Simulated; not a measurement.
# What other settings do to the phonons of CSeS (built on the sites of a database entry of CSO), part 3 of 3

Which inputs matter for the phonons of CSeS (built on the sites of a database entry of CSO), and which break the run?

DFT PBEsol, scalar-relativistic, plane waves, PAW.

So far, highest frequency on the path or at a solved wavevector (cm⁻¹): step 3 (the dispersion) 1468.

The structure was built from a prototype and need not be the compound's stable phase.

## 5. Test: a typed displacement of 0.0005 Å

The change under test: a typed displacement of 0.0005 Å. A short step drowns in force noise and a long one picks up anharmonic terms. Against the base run the input also has finite displacements, to which this key belongs, in place of linear response, in a 2×2×2 supercell and no typed dielectric and Born tensors.

input.yaml reads:

```yaml
crystal:
  lattice:
    - [3.3296575095, 1.922377031, 2.3003501208]
    - [-3.3296575095, 1.922377031, 2.3003501208]
    - [0.0, -3.8447589472, 2.3003460382]
  atoms:
    - { symbol: C, position: [0.7698437678, 0.7698437678, 0.7698437678] }
    - { symbol: S, position: [0.5445756631, 0.5445756631, 0.5445756631] }
    - { symbol: Se, position: [1.0157805691, 1.0157805691, 1.0157805691] }
kpoints:
  mp_grid: { grid: [6, 6, 6] }
hamiltonian:
  xc: pbesol
scf:
  occupations: { method: fixed }
output:
  eigenvalues: true
phonons:
  method: fd
  supercell: [2, 2, 2]
  temperatures: { t_max: 1000, t_step: 50 }
  qpath:
    path:
      - [[0.0, 0.0, 0.0], [0.5, 0.0, 0.0], [0.5, -0.5, 0.5], [0.40531491, -0.59468509, 0.40531491]]
      - [[0.40531491, 0.40531491, 0.40531491], [0.0, 0.0, 0.0], [0.5, -0.5, 0.0]]
    npoints: 10
  amplitude: 0.0005
```

On the command line:

```bash
> dft run input.yaml --threads 4 --pin off --max-ram 7168MiB --backend cpu --events-out ev --progress --plain --runs-dir out
```

Numbers of over 12 decimals in the logs are rounded to 6 here.

The program printed:

```text
[...]
Crystal: 24 atoms, lattice volume = 706.762 Å³
Basis set: ecut = 420 eV, 13743 PW (Γ), exchange–correlation on 120×120×120 points (8 copies of the dense FFT grid, shifted against one another)
Bands: 128, of which v1, the nominal top of the filled ones, is band 104 counted from 1 (103 counted from 0)
Symmetry: 48 space group operations
k-points: 6 of 27 (time reversal used)
[...]
SCF iter   1: F=—  HF=-52431.832452 eV  |F-HF|=—  |Δ(HF+E_count)|=         —  Δρ=6.51e-9  dr2=4.03e-13  ethr=1.00e-12  ⟨swp⟩=3.0  Hψ=1951  notcnv=0
[...]
SCF iter   2: F=-52431.832452 eV  HF=-52431.832452 eV  |F-HF|=1.46e-11  |Δ(HF+E_count)|=  7.28e-12  Δρ=2.36e-9  dr2=5.75e-14  ethr=1.00e-12  ⟨swp⟩=4.8  Hψ=2383  notcnv=0
SCF 1 converged in 2 iterations: F = -52431.832452 eV  dr2 = 5.75e-14
[...]
Crystal: 3 atoms, lattice volume = 88.345 Å³
Basis set: ecut = 420 eV, 1723 PW (Γ), exchange–correlation on 60×60×60 points (8 copies of the dense FFT grid, shifted against one another)
Bands: 17, of which v1, the nominal top of the filled ones, is band 13 counted from 1 (12 counted from 0)
Symmetry: 6 space group operations
k-points: 68 of 216 (irreducible under 2 space group operations, time reversal used)
[...]
iter 1 solved again at ethr=5.72e-7 eV; its pass at ethr=3.10e-3 eV (dr2=1.49e-4 eV) is discarded
SCF iter   1: F=—  HF=-6553.979057 eV  |F-HF|=—  |Δ(HF+E_count)|=         —  Δρ=3.08e-6  dr2=5.80e-9  ethr=5.72e-7  ⟨swp⟩=3.0  Hψ=8207  notcnv=0  defer=136
eigensolver tolerance schedule: the retry pair's looser diagonalisation over-reported the residual by 25661.15 of it (diagonalisation noise at an unbounded share of the residual, at the tolerance the schedule requests for it); recorded, not acted on — ethr = c·dr2/N_el stays at c = 1.0e-1
[...]
SCF iter   2: F=—  HF=-6553.979057 eV  |F-HF|=—  |Δ(HF+E_count)|=   4.64e-7  Δρ=2.34e-6  dr2=5.18e-9  ethr=2.23e-11  ⟨swp⟩=4.2  Hψ=2863  notcnv=0  defer=136
[...]
SCF iter   6: F=-6553.979057 eV  HF=-6553.979057 eV  |F-HF|=6.64e-11  |Δ(HF+E_count)|=  3.37e-11  Δρ=3.99e-7  dr2=9.90e-11  ethr=1.00e-12  ⟨swp⟩=4.8  Hψ=4778  notcnv=0
SCF 2 converged in 6 iterations: F = -6553.979057 eV  dr2 = 9.90e-11
[...]
Bands: 14, of which v1, the nominal top of the filled ones, is band 13 counted from 1 (12 counted from 0)
k-points: 28 of 216 (time reversal used)
[...]
Eigensolver: Dense (28 Hₖ)
SCF iter   1: F=—  HF=-6553.977867 eV  |F-HF|=—  |Δ(HF+E_count)|=         —  Δρ=1.19e-4  dr2=2.90e-6  ethr=1.00e-1
[...]
SCF iter   4: F=-6553.977871 eV  HF=-6553.977871 eV  |F-HF|=3.63e-9  |Δ(HF+E_count)|=   1.02e-7  Δρ=3.49e-6  dr2=5.07e-9  ethr=7.19e-10
SCF 1 converged in 4 iterations: F = -6553.977871 eV  dr2 = 5.07e-9
[...]
Symmetry: 2 space group operations
k-points: 10 of 27 (time reversal used)
[...]
SCF iter  10: F=-52431.832450 eV  HF=-52431.832450 eV  |F-HF|=1.46e-11  |Δ(HF+E_count)|=  7.28e-12  Δρ=4.41e-9  dr2=2.33e-13  ethr=1.00e-12  ⟨swp⟩=4.8  Hψ=4211  notcnv=0
SCF 2 converged in 10 iterations: F = -52431.832450 eV  dr2 = 2.33e-13
[...]
SCF iter  10: F=-52431.832450 eV  HF=-52431.832450 eV  |F-HF|=0.00e0  |Δ(HF+E_count)|=  7.28e-12  Δρ=1.77e-9  dr2=1.73e-14  ethr=1.00e-12  ⟨swp⟩=3.0  Hψ=4684  notcnv=0
SCF 3 converged in 10 iterations: F = -52431.832450 eV  dr2 = 1.73e-14
[...]
SCF iter  10: F=-52431.832450 eV  HF=-52431.832450 eV  |F-HF|=2.91e-11  |Δ(HF+E_count)|=  1.46e-11  Δρ=3.80e-9  dr2=1.62e-13  ethr=1.00e-12  ⟨swp⟩=5.0  Hψ=4136  notcnv=0
SCF 4 converged in 10 iterations: F = -52431.832450 eV  dr2 = 1.62e-13
[...]
SCF iter  10: F=-52431.832450 eV  HF=-52431.832450 eV  |F-HF|=7.28e-12  |Δ(HF+E_count)|=  1.46e-11  Δρ=1.76e-9  dr2=1.64e-14  ethr=1.00e-12  ⟨swp⟩=3.0  Hψ=4679  notcnv=0
SCF 5 converged in 10 iterations: F = -52431.832450 eV  dr2 = 1.64e-14
[...]
SCF iter  10: F=-52431.832448 eV  HF=-52431.832448 eV  |F-HF|=0.00e0  |Δ(HF+E_count)|=  1.46e-11  Δρ=4.04e-9  dr2=1.83e-13  ethr=1.00e-12  ⟨swp⟩=5.0  Hψ=4286  notcnv=0
SCF 6 converged in 10 iterations: F = -52431.832448 eV  dr2 = 1.83e-13
[...]
SCF iter  10: F=-52431.832448 eV  HF=-52431.832448 eV  |F-HF|=7.28e-12  |Δ(HF+E_count)|=  1.46e-11  Δρ=1.29e-9  dr2=8.54e-15  ethr=1.00e-12  ⟨swp⟩=3.0  Hψ=4487  notcnv=0
SCF 7 converged in 10 iterations: F = -52431.832448 eV  dr2 = 8.54e-15
SCF converged after 2 iterations
Free energy (F): -52431.832452 eV
[...]
Internal energy: -52431.832452 eV  (E = F + TS)
E sigma→0 (E₀):  -52431.832452 eV
Fermi energy:    1.321327 eV
[...]
--- Forces (eV/Å), atoms counted from 1 ---
  atom   1  C     -0.00000000     0.00000000    -0.00034025
  atom   2  S     -0.00000000    -0.00000000     0.00036448
  atom   3  Se     0.00000000     0.00000000    -0.00002324
  atom   4  C     -0.00000000     0.00000000    -0.00034025
  atom   5  S     -0.00000000    -0.00000000     0.00036448
  atom   6  Se     0.00000000     0.00000000    -0.00002324
  atom   7  C     -0.00000000     0.00000000    -0.00034025
  atom   8  S     -0.00000000    -0.00000000     0.00036448
  atom   9  Se    -0.00000000     0.00000000    -0.00002324
  atom  10  C     -0.00000000     0.00000000    -0.00034025
  atom  11  S      0.00000000    -0.00000000     0.00036448
  atom  12  Se    -0.00000000     0.00000000    -0.00002324
  atom  13  C      0.00000000     0.00000000    -0.00034025
  atom  14  S     -0.00000000    -0.00000000     0.00036448
  atom  15  Se     0.00000000     0.00000000    -0.00002324
  atom  16  C      0.00000000     0.00000000    -0.00034025
  atom  17  S      0.00000000    -0.00000000     0.00036448
  atom  18  Se     0.00000000     0.00000000    -0.00002324
  atom  19  C     -0.00000000     0.00000000    -0.00034025
  atom  20  S     -0.00000000    -0.00000000     0.00036448
  atom  21  Se    -0.00000000     0.00000000    -0.00002324
  atom  22  C     -0.00000000     0.00000000    -0.00034025
  atom  23  S      0.00000000    -0.00000000     0.00036448
  atom  24  Se     0.00000000     0.00000000    -0.00002324
  max |Σ_I F_I| component: 7.89e-6 eV/Å
--- Band table (eV; the first three rows and the last of 6) ---
  k-point 0: bands = [... 100 lower, 0.7881, 1.3213, 1.3213, 1.3213, 3.8610, 3.8610, 3.8610, 4.0401, ... 20 higher]
  k-point 1: bands = [... 100 lower, 0.8502, 1.0311, 1.1542, 1.1542, 3.9141, 3.9141, 3.9566, 4.0351, ... 20 higher]
  k-point 2: bands = [... 100 lower, 0.8351, 0.8351, 0.9184, 1.0025, 3.8908, 3.9536, 3.9536, 4.0858, ... 20 higher]
  k-point 5: bands = [... 100 lower, 0.9374, 0.9888, 0.9888, 1.1946, 3.8797, 3.8910, 3.8966, 3.9786, ... 20 higher]
--- Phonons: 6 displaced members + reference (amplitude 0.0005 Å, Σ member SCF iterations 60) ---
  symmetry images taken by strict's conditions (phonons.symmetry_images: auto; settled by no image being taken that strict refuses)
  ASR residual: 3.515e-3 → 0.000e0 eV/Å²; symmetrization residual: 6.586e-4 eV/Å²
  largest component of a force at the reference: 3.6e-4 eV/Å
  ASR residual per site (eV/Å²): 7.87e-4 3.52e-3 1.16e-3
  Γ frequencies (cm⁻¹): 0.00 0.00 0.00 43.14 43.14 333.74 333.74 513.02 1408.50
  Unit cell's response to a homogeneous field: 3 representative field directions (Σ response iterations 18)
  ε∞ (high-frequency dielectric tensor):
        2.584756     0.000000    -0.000000
        0.000000     2.584756    -0.000002
       -0.000000    -0.000002     5.644068
  ε⁰ (static dielectric tensor): not given — the deck does not say what the cell's rigid motions are, and on a molecule in a box or a wire the rigid rotations would enter the sum over the modes at Γ. For a crystal or a slab, whose only rigid motions are the translations, set phonons.rigid_motions: translations.
  Born effective charges Z* (e; rows j = field, columns β = displacement):
    site 0:
        -0.45448    0.00000   -0.00000
         0.00000   -0.45448   -0.00000
        -0.00000   -0.00000    4.25189
    site 1:
         0.21872   -0.00000    0.00000
        -0.00000    0.21872    0.00000
         0.00000    0.00000   -2.45432
    site 2:
         0.23575   -0.00000   -0.00000
        -0.00000    0.23575    0.00000
        -0.00000    0.00000   -1.79757
  Z* charge neutrality: 5.445e-4 e pre-enforcement
  solved inside a basis spanned on the 6×6×6 k-mesh, on 6×6×6 k-points, its susceptibility summed on 10×10×10: ε∞ is read to err by 1.5e-2, Z* by 1.7e-2 e; Z* is corrected for what the basis lacks
  optical modes at Γ without the LO–TO term, one row a degenerate level:
      ω (cm⁻¹)  modes    IR ((D/Å)²/amu)
         43.14      2             0.0004
        333.74      2             0.8944
        513.02      1             0.0219
       1408.50      1            39.9822
  optical modes at Γ + LO–TO along q̂ = [1.0000, 0.0000, 0.0000]:
      ω (cm⁻¹)  modes    IR ((D/Å)²/amu)
         43.14      1             0.0002
         43.16      1             0.0002
        333.74      1             0.4472
        339.94      1             0.4472
        513.02      1             0.0219
       1408.50      1            39.9822
  optical modes at Γ + LO–TO along q̂ = [0.0000, 1.0000, 0.0000]:
      ω (cm⁻¹)  modes    IR ((D/Å)²/amu)
         43.14      1             0.0002
         43.16      1             0.0002
        333.74      1             0.4472
        339.94      1             0.4472
        513.02      1             0.0219
       1408.50      1            39.9822
  optical modes at Γ + LO–TO along q̂ = [0.0000, 0.0000, 1.0000]:
      ω (cm⁻¹)  modes    IR ((D/Å)²/amu)
         43.14      2             0.0004
        333.74      2             0.8944
        513.10      1             0.0181
       1467.96      1            39.9859
[...]
```

It took 3.5 min on 4 threads of Arm Neoverse V1, shared host; peak memory 2.2 GiB; 14 min of CPU time.

Numbers from this step:

| Property | Result |
| --- | --- |
| atoms in the supercell | 24 |
| sum-rule residual before enforcement | 0.003515 eV/Å² |
| miss of the charge sum rule | 5.45e-4 e |
| estimated error of the dielectric tensor | 0.01487 |
| estimated error of the Born charges | 0.01696 e |
| lowest frequency on the path | -25.88 cm⁻¹ |
| highest optical mode at the zone centre (no LO-TO term) | 1408 cm⁻¹ |
| mean high-frequency dielectric constant | 3.605 |

Without the LO-TO term. Patterns of degenerate modes are one choice out of their space. The modes at Γ (shares of kinetic energy by element, %):

| mode | frequency (cm⁻¹) | symmetry | C % | S % | Se % |
| --- | --- | --- | --- | --- | --- |
| 1 | 0.0 | acoustic | 10 | 26 | 64 |
| 2 | 0.0 | acoustic | 10 | 26 | 64 |
| 3 | 0.0 | acoustic | 10 | 26 | 64 |
| 4 | 43.1 | E | 2 | 65 | 33 |
| 5 | 43.1 | E | 2 | 65 | 33 |
| 6 | 333.7 | E | 88 | 9 | 3 |
| 7 | 333.7 | E | 88 | 9 | 3 |
| 8 | 513.0 | A1 | 4 | 62 | 34 |
| 9 | 1408.5 | A1 | 86 | 12 | 2 |

With finite displacements and a typed displacement of 0.0005 Å in place of linear response, the modes at Γ move by less than 0.1 cm⁻¹.

## 6. Test: Fermi-Dirac smearing 0.025 eV

The change under test: Fermi-Dirac smearing 0.025 eV. Smearing changes how the states near the Fermi level or the gap screen a displacement. Against the base run the input also has no typed dielectric and Born tensors.

Edit input.yaml of step 5 so:

```diff
@@ -14,3 +14,3 @@
 scf:
-  occupations: { method: fixed }
+  occupations: { method: fermi_dirac, width: 0.025 }
 output:
@@ -18,4 +18,4 @@
 phonons:
-  method: fd
-  supercell: [2, 2, 2]
+  method: dfpt
+  qmesh: [2, 2, 2]
   temperatures: { t_max: 1000, t_step: 50 }
@@ -26,2 +26 @@
     npoints: 10
-  amplitude: 0.0005
```

The program printed:

```text
[...]
Crystal: 3 atoms, lattice volume = 88.345 Å³
Basis set: ecut = 420 eV, 1723 PW (Γ), exchange–correlation on 60×60×60 points (8 copies of the dense FFT grid, shifted against one another)
Bands: 17, of which v1, the nominal top of the filled ones, is band 13 counted from 1 (12 counted from 0)
Symmetry: 6 space group operations
k-points: 32 of 216 (time reversal used)
[...]
SCF iter   1: F=—  HF=-6553.984131 eV  |F-HF|=—  |Δ(HF+E_count)|=         —  Δρ=4.14e-3  dr2=2.65e-2  ethr=1.77e-3  ⟨swp⟩=6.2  Hψ=3082  notcnv=0
[...]
SCF iter  11: F=-6553.979057 eV  HF=-6553.979057 eV  |F-HF|=0.00e0  |Δ(HF+E_count)|=  5.46e-11  Δρ=4.25e-8  dr2=2.32e-12  ethr=1.00e-12  ⟨swp⟩=6.0  Hψ=2435  notcnv=0
SCF 1 converged in 11 iterations: F = -6553.979057 eV  dr2 = 2.32e-12
[...]
SCF iter   9: F=-6553.979057 eV  HF=-6553.979057 eV  |F-HF|=4.55e-12  |Δ(HF+E_count)|=  5.46e-12  Δρ=9.80e-8  dr2=6.44e-12  ethr=1.00e-12  ⟨swp⟩=1.6  Hψ=1260  notcnv=0
SCF 2 converged in 9 iterations: F = -6553.979057 eV  dr2 = 6.44e-12
k-points: 68 of 216 (irreducible under 2 space group operations, time reversal used)
[...]
SCF iter   6: F=-6553.979057 eV  HF=-6553.979057 eV  |F-HF|=3.73e-11  |Δ(HF+E_count)|=  4.64e-11  Δρ=3.10e-7  dr2=5.96e-11  ethr=1.00e-12  ⟨swp⟩=5.7  Hψ=4158  notcnv=0
SCF 3 converged in 6 iterations: F = -6553.979057 eV  dr2 = 5.96e-11
[...]
Bands: 14, of which v1, the nominal top of the filled ones, is band 13 counted from 1 (12 counted from 0)
k-points: 28 of 216 (time reversal used)
[...]
Eigensolver: Dense (28 Hₖ)
SCF iter   1: F=—  HF=-6553.977867 eV  |F-HF|=—  |Δ(HF+E_count)|=         —  Δρ=1.19e-4  dr2=2.89e-6  ethr=1.00e-1
[...]
SCF iter   4: F=-6553.977871 eV  HF=-6553.977871 eV  |F-HF|=3.63e-9  |Δ(HF+E_count)|=   1.02e-7  Δρ=3.49e-6  dr2=5.07e-9  ethr=7.18e-10
SCF 1 converged in 4 iterations: F = -6553.977871 eV  dr2 = 5.07e-9
[...]
SCF converged after 11 iterations
Free energy (F): -6553.979057 eV
[...]
Internal energy: -6553.979057 eV  (E = F + TS)
E sigma→0 (E₀):  -6553.979057 eV
Fermi energy:    2.572822 eV
[...]
--- Band table (eV; the first three rows and the last of 32) ---
  k-point 0: bands = [... 9 lower, -1.5392, -1.5392, 0.3450, 0.3450, 4.1786, 4.1786, 5.8255, 7.1170]
  k-point 1: bands = [... 9 lower, -1.7454, -1.5570, 0.4079, 0.4486, 4.1141, 4.2526, 6.3070, 7.3615]
  k-point 2: bands = [... 9 lower, -2.0320, -1.5886, 0.3948, 0.6688, 3.9566, 4.5905, 7.3294, 7.9227]
  k-point 31: bands = [... 9 lower, -2.4134, -2.4134, 0.2639, 0.2639, 5.0705, 5.0705, 7.1519, 8.7905]
[...]
ASR residual: 7.194e-5 → 0.000e0 eV/Å²; symmetrization residual: 1.437e-6 eV/Å²
  ASR residual per site (eV/Å²): 7.19e-5 3.91e-5 3.17e-5
  Γ frequencies (cm⁻¹): 0.00 0.00 0.00 43.14 43.14 333.74 333.74 513.00 1408.52
[...]
ε∞ (high-frequency dielectric tensor):
        2.584756     0.000000     0.000000
        0.000000     2.584756    -0.000002
        0.000000    -0.000002     5.644068
[...]
Born effective charges Z* (e; rows j = field, columns β = displacement):
    site 0:
        -0.45448   -0.00000    0.00000
         0.00000   -0.45448   -0.00000
        -0.00000   -0.00000    4.25189
    site 1:
         0.21872    0.00000   -0.00000
        -0.00000    0.21872    0.00000
         0.00000    0.00000   -2.45432
    site 2:
         0.23575    0.00000   -0.00000
        -0.00000    0.23575    0.00000
         0.00000    0.00000   -1.79757
  Z* charge neutrality: 5.445e-4 e pre-enforcement
[...]
optical modes at Γ without the LO–TO term, one row a degenerate level:
      ω (cm⁻¹)  modes    IR ((D/Å)²/amu)
         43.14      2             0.0004
        333.74      2             0.8944
        513.00      1             0.0219
       1408.52      1            39.9822
  optical modes at Γ + LO–TO along q̂ = [1.0000, 0.0000, 0.0000]:
      ω (cm⁻¹)  modes    IR ((D/Å)²/amu)
         43.14      1             0.0002
         43.16      1             0.0002
        333.74      1             0.4472
        339.95      1             0.4472
        513.00      1             0.0219
       1408.52      1            39.9822
  optical modes at Γ + LO–TO along q̂ = [0.0000, 1.0000, 0.0000]:
      ω (cm⁻¹)  modes    IR ((D/Å)²/amu)
         43.14      1             0.0002
         43.16      1             0.0002
        333.74      1             0.4472
        339.95      1             0.4472
        513.00      1             0.0219
       1408.52      1            39.9822
  optical modes at Γ + LO–TO along q̂ = [0.0000, 0.0000, 1.0000]:
      ω (cm⁻¹)  modes    IR ((D/Å)²/amu)
         43.14      2             0.0004
        333.74      2             0.8944
        513.09      1             0.0181
       1467.97      1            39.9860
--- Phonons (arbitrary-q DFPT): 4 irreducible q on the 2×2×2 mesh ---
[...]
interpolated dispersion: 53 rows × 9 modes
[...]
```

Wall time 100 s (4 threads); peak memory 0.79 GiB.

This step gave:

```
sum-rule residual before enforcement                    : 7.19e-5 eV/Å²
highest optical mode at the zone centre (no LO-TO term) : 1409 cm⁻¹
lowest mode on the q mesh (acoustic modes at Γ apart)   : -25.88 cm⁻¹
```

Frequencies (cm⁻¹) solved at each irreducible wavevector; negative means imaginary. Frequencies by wavevector, by row:

| q in reciprocal lattice units | star | mode 1 | mode 2 | mode 3 | mode 4 | mode 5 | mode 6 | mode 7 | mode 8 | mode 9 |
| --- | --- | --- | --- | --- | --- | --- | --- | --- | --- | --- |
| 0 0 0 | 1 | 0 | 0 | 0 | 43.1 | 43.1 | 333.7 | 333.7 | 513 | 1408 |
| 0 0 -0.5 | 3 | 0.4 | 24.4 | 30 | 42.7 | 48.8 | 328.7 | 330.1 | 511.5 | 1446 |
| 0 -0.5 -0.5 | 3 | -25.9 | -2.4 | 27.4 | 38.7 | 51.5 | 335.3 | 338.8 | 512.2 | 1445 |
| -0.5 -0.5 -0.5 | 1 | 2.2 | 2.2 | 25 | 47.6 | 47.6 | 329.2 | 329.2 | 510.3 | 1428 |

Without the LO-TO term. Patterns of degenerate modes are one choice out of their space. The modes at Γ (shares of kinetic energy by element, %):

| mode | frequency (cm⁻¹) | symmetry | C % | S % | Se % |
| --- | --- | --- | --- | --- | --- |
| 1 | 0.0 | acoustic | 10 | 26 | 64 |
| 2 | 0.0 | acoustic | 10 | 26 | 64 |
| 3 | 0.0 | acoustic | 10 | 26 | 64 |
| 4 | 43.1 | E | 2 | 65 | 33 |
| 5 | 43.1 | E | 2 | 65 | 33 |
| 6 | 333.7 | E | 88 | 9 | 3 |
| 7 | 333.7 | E | 88 | 9 | 3 |
| 8 | 513.0 | A1 | 4 | 62 | 34 |
| 9 | 1408.5 | A1 | 86 | 12 | 2 |

With Fermi-Dirac smearing 0.025 eV the modes on the same q mesh, paired by rank, move by less than 0.1 cm⁻¹. The gap is many times the width, so the smearing changes the occupations by next to nothing.

## 7. What came out

```json
{
 "highest optical mode at the zone centre (no LO-TO term), base": "1409 cm⁻¹",
 "lowest optical zone-centre mode, base": "43.1 cm⁻¹",
 "highest optical mode at the zone centre (no LO-TO term), SCF threshold 1e-05 eV": "1409 cm⁻¹",
 "lowest optical zone-centre mode, SCF threshold 1e-05 eV": "43.1 cm⁻¹",
 "highest optical mode at the zone centre (no LO-TO term), a typed displacement of 0.0005 Å": "1408 cm⁻¹",
 "lowest optical zone-centre mode, a typed displacement of 0.0005 Å": "43.1 cm⁻¹",
 "highest optical mode at the zone centre (no LO-TO term), Fermi-Dirac smearing 0.025 eV": "1409 cm⁻¹",
 "lowest optical zone-centre mode, Fermi-Dirac smearing 0.025 eV": "43.1 cm⁻¹"
}
```

Of the tests that ran, the largest move (1.0 cm⁻¹) comes with SCF threshold 1e-05 eV. With SCF threshold 1e-05 eV the modes on the same q mesh, paired by rank, move by up to 1.0 cm⁻¹. With finite displacements and a typed displacement of 0.0005 Å in place of linear response, the modes at Γ move by less than 0.1 cm⁻¹. With Fermi-Dirac smearing 0.025 eV the modes on the same q mesh, paired by rank, move by less than 0.1 cm⁻¹. The gap is many times the width, so the smearing changes the occupations by next to nothing. The base run itself has imaginary modes: it ran to its end, but the structure is not a minimum. The q mesh stands for a supercell only 9.0 Å across, so branches between the solved wavevectors are rough. The program warns that the interpolation holds no quadrupole term, so branches close to Γ can be off in this crystal. The starting cell was built on a prototype and not taken from a measurement, so the phase need not exist. These are harmonic frequencies at zero temperature: anharmonic shifts, linewidths and thermal expansion are left out.

[Logs are printed without paths, hosts, clocks, repeated set-up lines and the standing remarks that a program may print on its own settings, such as how far it seeks lower states.]

[Hosts, paths, dates, database ids (printed as entryN), source tags and the programs' standing remarks are cut or masked in the printed files.]
